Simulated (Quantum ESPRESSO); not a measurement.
# Ionisation energy and electron affinity at BN(110), part 2 of 6

Wanted: ionisation energy, electron affinity and surface tilt of BN(110).

Quantum ESPRESSO 7.5; plane-wave DFT, PBE, GBRV ultrasoft pseudopotentials.

So far: Starting point; SCF with pw.x of the ideal slab; Electrostatic potential of the ideal slab; Macroscopic average.

## (5) Relaxation with pw.x

Both faces relax; the three middle layers are held, so that the slab's middle stays bulk-like.

File relax.in:

```
&control
  prefix = 'relax'
  outdir = './out'
  pseudo_dir = './pseudo'
  nstep = 60
  forc_conv_thr = 0.001
  calculation = 'relax'
/
&system
  ibrav = 0
  nat = 18
  ntyp = 2
  ecutwfc = 40
  ecutrho = 200
  occupations = 'smearing'
  smearing = 'fd'
  degauss = 0.002
/
&electrons
  conv_thr = 1e-07
  mixing_beta = 0.4
  electron_maxstep = 120
  mixing_mode = 'plain'
/
&ions
/
ATOMIC_SPECIES
  B   10.8100  b_pbe_v1.4.uspp.F.UPF
  N   14.0070  n_pbe_v1.2.uspp.F.UPF
CELL_PARAMETERS angstrom
  3.63000000000000 0.00000000000000 0.00000000000000
  0.00000000000000 2.56679761570717 0.00000000000000
  0.00000000000000 0.00000000000000 26.26719046282867
ATOMIC_POSITIONS crystal
  B   0.000000000000 0.000000000000 0.304562454493
  N   0.250000000000 0.500000000000 0.304562454493
  B   0.500000000000 0.500000000000 0.353421840870
  N   0.750000000000 0.000000000000 0.353421840870
  B   0.000000000000 0.000000000000 0.402281227247
  N   0.250000000000 0.500000000000 0.402281227247
  B   0.500000000000 0.500000000000 0.451140613623 0 0 0
  N   0.750000000000 0.000000000000 0.451140613623 0 0 0
  B   0.000000000000 0.000000000000 0.500000000000 0 0 0
  N   0.250000000000 0.500000000000 0.500000000000 0 0 0
  B   0.500000000000 0.500000000000 0.548859386377 0 0 0
  N   0.750000000000 0.000000000000 0.548859386377 0 0 0
  B   0.000000000000 0.000000000000 0.597718772753
  N   0.250000000000 0.500000000000 0.597718772753
  B   0.500000000000 0.500000000000 0.646578159130
  N   0.750000000000 0.000000000000 0.646578159130
  B   0.000000000000 0.000000000000 0.695437545507
  N   0.250000000000 0.500000000000 0.695437545507
K_POINTS automatic
  4 6 1 0 0 0
```

Launch:

```
> OMP_NUM_THREADS=1 mpirun -n 4 pw.x -nk 2 -in relax.in > relax.out
```

The log of the run:

```text
[banner, memory and clock lines left out]
Program PWSCF v.7.5 starts
[citation notice left out]

[...]
Message from routine setup:
[...]
bravais-lattice index     =            0
     lattice parameter (alat)  =       6.8597  a.u.
     unit-cell volume          =    1651.6137 (a.u.)^3
     number of atoms/cell      =           18
     number of atomic types    =            2
     number of electrons       =        72.00
     number of Kohn-Sham states=           43
     kinetic-energy cutoff     =      40.0000  Ry
     charge density cutoff     =     200.0000  Ry
     scf convergence threshold =      1.0E-07
     mixing beta               =       0.4000
     number of iterations used =            8  plain     mixing
     energy convergence thresh.=      1.0E-04
     force convergence thresh. =      1.0E-03
     Exchange-correlation= SLA  PW   PBE  PBE
                           (   1   4   3   4   0   0   0)
     nstep                     =           60

[...]
PseudoPot. # 1 for B  read from file:
     ./pseudo/b_pbe_v1.4.uspp.F.UPF
     Pseudo is Ultrasoft + core correction, Zval =  3.0
     Generated by new atomic code, or converted to UPF format
     Using radial grid of  781 points,  4 beta functions with:
                l(1) =   0
                l(2) =   0
                l(3) =   1
                l(4) =   1
     Q(r) pseudized with  8 coefficients,  rinner =    1.100   1.100   1.100

     PseudoPot. # 2 for N  read from file:
     ./pseudo/n_pbe_v1.2.uspp.F.UPF
     Pseudo is Ultrasoft + core correction, Zval =  5.0
     Generated by new atomic code, or converted to UPF format
     Using radial grid of  729 points,  4 beta functions with:
                l(1) =   0
                l(2) =   0
                l(3) =   1
                l(4) =   1
     Q(r) pseudized with  8 coefficients,  rinner =    0.900   0.900   0.900

     atomic species   valence    mass     pseudopotential
     B                 3.00    10.81000     B ( 1.00)
     N                 5.00    14.00700     N ( 1.00)

      4 Sym. Ops. (no inversion) found

[...]
number of k points=    12  Fermi-Dirac smearing, width (Ry)=  0.0020
[...]
Dense  grid:    78793 G-vectors     FFT dimensions: (  32,  24, 225)

     Smooth grid:    56379 G-vectors     FFT dimensions: (  27,  20, 200)

     Initial potential from superposition of free atoms

     starting charge      71.9974, renormalised to      72.0000

     negative rho (up, down):  6.506E-05 0.000E+00
     Starting wfcs are   72 randomized atomic wfcs

     per-process dynamical memory:    52.8 Mb

     Self-consistent Calculation

     iteration #  1     ecut=    40.00 Ry     beta= 0.40
     Davidson diagonalization with overlap
     ethr =  1.00E-02,  avg # of iterations =  2.2

     negative rho (up, down):  7.617E-05 0.000E+00

     total energy              =    -239.53289139 Ry
     estimated scf accuracy    <       2.60913157 Ry

     iteration #  2     ecut=    40.00 Ry     beta= 0.40
[...]
negative rho (up, down):  1.803E-04 0.000E+00

[...]
total energy              =    -239.96701583 Ry
     estimated scf accuracy    <       0.24748194 Ry

     iteration #  3     ecut=    40.00 Ry     beta= 0.40
[...]
negative rho (up, down):  2.600E-04 0.000E+00

[...]
total energy              =    -239.98799952 Ry
     estimated scf accuracy    <       0.09781545 Ry

     iteration #  4     ecut=    40.00 Ry     beta= 0.40
[...]
negative rho (up, down):  3.302E-04 0.000E+00

[...]
total energy              =    -239.99234533 Ry
     estimated scf accuracy    <       0.02783117 Ry

     iteration #  5     ecut=    40.00 Ry     beta= 0.40
[...]
negative rho (up, down):  3.633E-04 0.000E+00

[...]
total energy              =    -239.99513830 Ry
     estimated scf accuracy    <       0.00145736 Ry

     iteration #  6     ecut=    40.00 Ry     beta= 0.40
[...]
negative rho (up, down):  3.811E-04 0.000E+00

[...]
total energy              =    -239.99517152 Ry
     estimated scf accuracy    <       0.00043425 Ry

[...]
iteration #  9     ecut=    40.00 Ry     beta= 0.40
[...]
negative rho (up, down):  4.013E-04 0.000E+00

[...]
total energy              =    -239.99527149 Ry
     estimated scf accuracy    <       0.00000099 Ry

     iteration # 10     ecut=    40.00 Ry     beta= 0.40
[...]
negative rho (up, down):  4.034E-04 0.000E+00

[...]
total energy              =    -239.99527107 Ry
     estimated scf accuracy    <       0.00000116 Ry

     iteration # 11     ecut=    40.00 Ry     beta= 0.40
[...]
negative rho (up, down):  4.046E-04 0.000E+00

[...]
total energy              =    -239.99527144 Ry
     estimated scf accuracy    <       0.00000050 Ry

     iteration # 12     ecut=    40.00 Ry     beta= 0.40
[...]
negative rho (up, down):  4.064E-04 0.000E+00

[...]
End of self-consistent calculation

          k = 0.0000 0.0000 0.0000 (  6987 PWs)   bands (ev):

   -18.6503 -18.0319 -17.1225 -15.9662 -14.6601 -13.6005 -13.3128 -12.7284
   -12.6977  -7.4336  -6.9230  -6.6628  -6.6584  -5.9496  -5.5240  -5.3318
    -4.6875  -4.0617  -3.9791  -3.4529  -2.9399  -2.9125  -2.8312  -2.2275
    -1.6197  -1.3694  -1.3597  -0.4418   0.0387   0.1354   0.3456   0.9031
     1.2953   1.3323   1.3578   1.5612   4.5087   4.6235   6.2487   7.0180
     7.0860   7.8373   7.9389

          k = 0.0000 0.2357 0.0000 (  7046 PWs)   bands (ev):

   -18.2093 -17.5988 -16.7047 -15.5756 -14.3194 -13.3672 -13.1954 -12.5469
   -12.5037  -7.0725  -6.6111  -6.4152  -6.4034  -5.6646  -5.2982  -5.0900
    -5.0502  -4.5416  -4.4224  -3.8757  -3.7740  -3.7648  -2.8503  -2.7717
    -2.7013  -1.8854  -1.6829  -1.4445  -1.0927  -0.7106  -0.4788  -0.4458
    -0.2703   0.0391   1.0754   1.1274   4.5724   4.6558   7.4609   7.7729
     7.9526   8.7145   8.9583

[...]
the Fermi energy is     2.9954 ev

!    total energy              =    -239.99527147 Ry
     estimated scf accuracy    <       0.00000004 Ry
[...]
N                0.2497014552        0.5000000000        0.5975070641
B                0.4980471904        0.5000000000        0.6471036358
N                0.7428389781        0.0000000000        0.6477080159
B                0.0282587495        0.0000000000        0.6924378906
N                0.2288986021        0.5000000000        0.6968800152

[...]
NEW-OLD atomic charge density approx. for the potential

     negative rho (up, down):  4.884E-04 0.000E+00

     per-process dynamical memory:    61.0 Mb

[...]
!    total energy              =    -240.12178898 Ry
[...]
Total force =     0.165787     Total SCF correction =     0.000878
[...]
number of bfgs steps    =   1
[...]
energy             new  =    -240.1217889845 Ry
[...]
new trust radius        =       0.1724469305 bohr
[...]
!    total energy              =    -240.14739055 Ry
[...]
Total force =     0.074245     Total SCF correction =     0.000646
[...]
number of bfgs steps    =   2
[...]
energy             new  =    -240.1473905484 Ry
[...]
new trust radius        =       0.0534640907 bohr
[...]
!    total energy              =    -240.15200481 Ry
[...]
Total force =     0.043380     Total SCF correction =     0.000161
[...]
number of bfgs steps    =   3
[...]
energy             new  =    -240.1520048106 Ry
[...]
new trust radius        =       0.0413111768 bohr
[...]
!    total energy              =    -240.15395706 Ry
[...]
Total force =     0.018596     Total SCF correction =     0.000113
[...]
number of bfgs steps    =   4
[...]
energy             new  =    -240.1539570558 Ry
[...]
new trust radius        =       0.0123578656 bohr
[...]
!    total energy              =    -240.15426400 Ry
[...]
Total force =     0.015075     Total SCF correction =     0.000093
[...]
number of bfgs steps    =   5
[...]
energy             new  =    -240.1542639993 Ry
[...]
new trust radius        =       0.0135936522 bohr
[...]
!    total energy              =    -240.15457636 Ry
[...]
Total force =     0.012548     Total SCF correction =     0.000042
[...]
number of bfgs steps    =   6
[...]
energy             new  =    -240.1545763598 Ry
[...]
new trust radius        =       0.0203904783 bohr
[...]
!    total energy              =    -240.15496406 Ry
[...]
Total force =     0.011219     Total SCF correction =     0.000075
[...]
number of bfgs steps    =   7
[...]
energy             new  =    -240.1549640555 Ry
[...]
new trust radius        =       0.0305857174 bohr
[...]
Self-consistent Calculation

     iteration #  1     ecut=    40.00 Ry     beta= 0.40
     Davidson diagonalization with overlap
     ethr =  1.00E-06,  avg # of iterations =  5.3

     negative rho (up, down):  4.734E-04 0.000E+00

     total energy              =    -240.15526247 Ry
     estimated scf accuracy    <       0.00073133 Ry

[...]
iteration #  8     ecut=    40.00 Ry     beta= 0.40
[...]
negative rho (up, down):  4.800E-04 0.000E+00

[...]
End of self-consistent calculation

          k = 0.0000 0.0000 0.0000 (  6987 PWs)   bands (ev):

   -19.0629 -18.5292 -17.7485 -16.6158 -15.1962 -14.0709 -13.6966 -13.4663
   -13.4438  -7.8579  -7.4294  -7.0817  -7.0779  -6.5929  -5.7759  -5.7325
    -5.3144  -4.1967  -4.1291  -3.9682  -3.7359  -3.4000  -3.2486  -3.2413
    -2.4332  -1.8703  -1.8195  -1.4495  -0.6458  -0.3305  -0.1525  -0.0661
     0.4010   0.7104   1.0987   1.2114   5.6295   6.3204   6.6141   6.9267
     7.4084   7.9293   8.0465

          k = 0.0000 0.2357 0.0000 (  7046 PWs)   bands (ev):

   -18.6223 -18.0981 -17.3344 -16.2294 -14.8580 -13.8208 -13.5766 -13.3217
   -13.3162  -7.4972  -7.0989  -6.8442  -6.7996  -6.2912  -5.6062  -5.5716
    -5.4394  -5.2728  -5.0054  -4.7273  -4.0408  -3.9517  -3.8042  -3.2203
    -3.0387  -2.8179  -2.1075  -1.9534  -1.8370  -1.4524  -1.2294  -1.0424
    -0.7622  -0.3057   0.6944   0.8119   6.1989   6.3781   7.4267   7.8207
     8.0567   8.3261   8.6875

[...]
the Fermi energy is     2.4740 ev

!    total energy              =    -240.15534974 Ry
     estimated scf accuracy    <          7.7E-10 Ry
     smearing contrib. (-TS)   =       0.00000000 Ry
     internal energy E=F+TS    =    -240.15534974 Ry

     The total energy is F=E-TS. E is the sum of the following terms:
     one-electron contribution =   -5094.11676729 Ry
     hartree contribution      =    2573.46186415 Ry
     xc contribution           =     -76.54836275 Ry
     ewald contribution        =    2357.04791614 Ry

     convergence has been achieved in   8 iterations

     negative rho (up, down):  4.800E-04 0.000E+00

     Forces acting on atoms (cartesian axes, Ry/au):

     atom    1 type  1   force =     0.00165124    0.00000000    0.00357626
     atom    2 type  2   force =     0.00140119    0.00000000   -0.00491423
     atom    3 type  1   force =    -0.00100744   -0.00000000    0.00126297
     atom    4 type  2   force =     0.00200101   -0.00000000    0.00421459
     atom    5 type  1   force =     0.00005154    0.00000000    0.00202441
     atom    6 type  2   force =     0.00065045    0.00000000    0.00155115
     atom    7 type  1   force =    -0.00365304   -0.00000000   -0.00380916
     atom    8 type  2   force =    -0.00336792    0.00000000   -0.00277382
     atom    9 type  1   force =     0.00375342    0.00000000    0.00000000
     atom   10 type  2   force =     0.00079252    0.00000000    0.00000000
     atom   11 type  1   force =    -0.00365304    0.00000000    0.00380916
     atom   12 type  2   force =    -0.00336792   -0.00000000    0.00277382
     atom   13 type  1   force =     0.00005154    0.00000000   -0.00202441
     atom   14 type  2   force =     0.00065045    0.00000000   -0.00155115
     atom   15 type  1   force =    -0.00100744    0.00000000   -0.00126297
     atom   16 type  2   force =     0.00200101    0.00000000   -0.00421459
     atom   17 type  1   force =     0.00165124    0.00000000   -0.00357626
     atom   18 type  2   force =     0.00140119    0.00000000    0.00491423

     Total force =     0.012078     Total SCF correction =     0.000054
     Energy error            =      3.9E-04 Ry
     Gradient error          =      4.9E-03 Ry/Bohr

     number of scf cycles    =   9
     number of bfgs steps    =   8

     energy             old  =    -240.1549640555 Ry
     energy             new  =    -240.1553497401 Ry

     CASE: energy            _new < energy            _old

     new trust radius        =       0.0159327145 bohr
     new conv_thr            =       0.0000000039 Ry

ATOMIC_POSITIONS (crystal)
B                0.0488232563       -0.0000000000        0.3131578830
N                0.2316314696        0.5000000000        0.3053358912
B                0.5012123624        0.5000000000        0.3514430817
N                0.7429232390       -0.0000000000        0.3522310642
B                0.0018552353        0.0000000000        0.4027993997
N                0.2505601153        0.5000000000        0.4024657981
B                0.5000000000        0.5000000000        0.4511406136    0   0   0
N                0.7500000000        0.000
```

Elapsed: 2.9 min, on 4 MPI ranks of Arm Neoverse V1, shared host; peak memory 0.4 GiB; 12 min of CPU time.

The steps of the relaxation:

| step | energy less that of the first step (eV) | largest force (eV/Å) |
| --- | --- | --- |
| 1 | 0.0000 | 6.2846 |
| 2 | -1.7214 | 2.6241 |
| 3 | -2.0697 | 0.8533 |
| 4 | -2.1325 | 0.6404 |
| 5 | -2.1590 | 0.2500 |
| 6 | -2.1632 | 0.1753 |
| 7 | -2.1675 | 0.1432 |
| 8 | -2.1727 | 0.1100 |
| 9 | -2.1780 | 0.1314 |
| 10 | -2.1802 | 0.1357 |
| 11 | -2.1817 | 0.0783 |
| 12 | -2.1821 | 0.0275 |

The atoms that moved most (Å):

| atom | dx | dy | dz | length |
| --- | --- | --- | --- | --- |
| B17 | 0.182 | 0.000 | -0.233 | 0.295 |
| B1 | 0.182 | 0.000 | 0.233 | 0.295 |
| N18 | -0.062 | 0.000 | -0.020 | 0.065 |
| N2 | -0.062 | 0.000 | 0.020 | 0.065 |
| B3 | 0.006 | 0.000 | -0.048 | 0.048 |
| B15 | 0.006 | 0.000 | 0.048 | 0.048 |
| N4 | -0.021 | 0.000 | -0.024 | 0.032 |
| N16 | -0.021 | 0.000 | 0.024 | 0.032 |

The relaxed structure:

```cif
data_structure
_symmetry_space_group_name_H-M 'P 1'
_symmetry_Int_Tables_number 1
_cell_length_a 3.6300
_cell_length_b 2.5668
_cell_length_c 26.2672
_cell_angle_alpha 90.000
_cell_angle_beta 90.000
_cell_angle_gamma 90.000
_cell_volume 244.74
loop_
_atom_site_label
_atom_site_type_symbol
_atom_site_fract_x
_atom_site_fract_y
_atom_site_fract_z
_atom_site_occupancy
B1 B 0.05019 0.00000 0.31342 1
N2 N 0.23296 0.50000 0.30531 1
B3 B 0.50172 0.50000 0.35161 1
N4 N 0.74408 0.00000 0.35252 1
B5 B 0.00212 0.00000 0.40298 1
N6 N 0.25085 0.50000 0.40259 1
B7 B 0.50000 0.50000 0.45114 1
N8 N 0.75000 0.00000 0.45114 1
B9 B 0.00000 0.00000 0.50000 1
N10 N 0.25000 0.50000 0.50000 1
B11 B 0.50000 0.50000 0.54886 1
N12 N 0.75000 0.00000 0.54886 1
B13 B 0.00212 0.00000 0.59702 1
N14 N 0.25085 0.50000 0.59741 1
B15 B 0.50172 0.50000 0.64839 1
N16 N 0.74408 0.00000 0.64748 1
B17 B 0.05019 0.00000 0.68658 1
N18 N 0.23296 0.50000 0.69469 1
```

The relaxation lowers the energy by 121 meV an atom. On the free atoms the largest force ends at 0.027 eV/Å.

Numbers from this step:

| Quantity | Value |
| --- | --- |
| free energy | -3267.4841 eV |
| Fermi energy | 2.449 eV |

The program's own clock; routines nest. Time by routine:

| routine | wall time (s) | calls |
| --- | --- | --- |
| PWSCF | 175.9 | 1 |
| electrons | 169.3 | 12 |
| c_bands | 145.7 | 92 |
| cegterg | 138.4 | 552 |
| h_psi | 87.99 | 2329 |
| fftw | 65.55 | 149632 |
| vloc_psi | 60.7 | 2329 |
| calbec | 21.23 | 3169 |
| sum_band | 18.98 | 92 |
| h_psi:calbec | 13.67 | 2329 |
| add_vuspsi | 13.35 | 2329 |
| s_psi | 13.26 | 2329 |
| forces | 4.61 | 12 |
| cdiaghg | 4.24 | 2251 |

(Part 2 of 6 ends here.)

[Logs are printed without paths, hosts, clocks, repeated set-up lines and the standing remarks that a program may print on its own settings, such as how far it seeks lower states.]

[Hosts, paths, dates, database ids (printed as entryN), source tags and the programs' standing remarks are cut or masked in the printed files.]

[Maps of the electrostatic potential energy from the unnamed code leave out the sawtooth potential of an applied field or a dipole correction, so their vacuum need not be flat; planar profiles and work functions include it.]
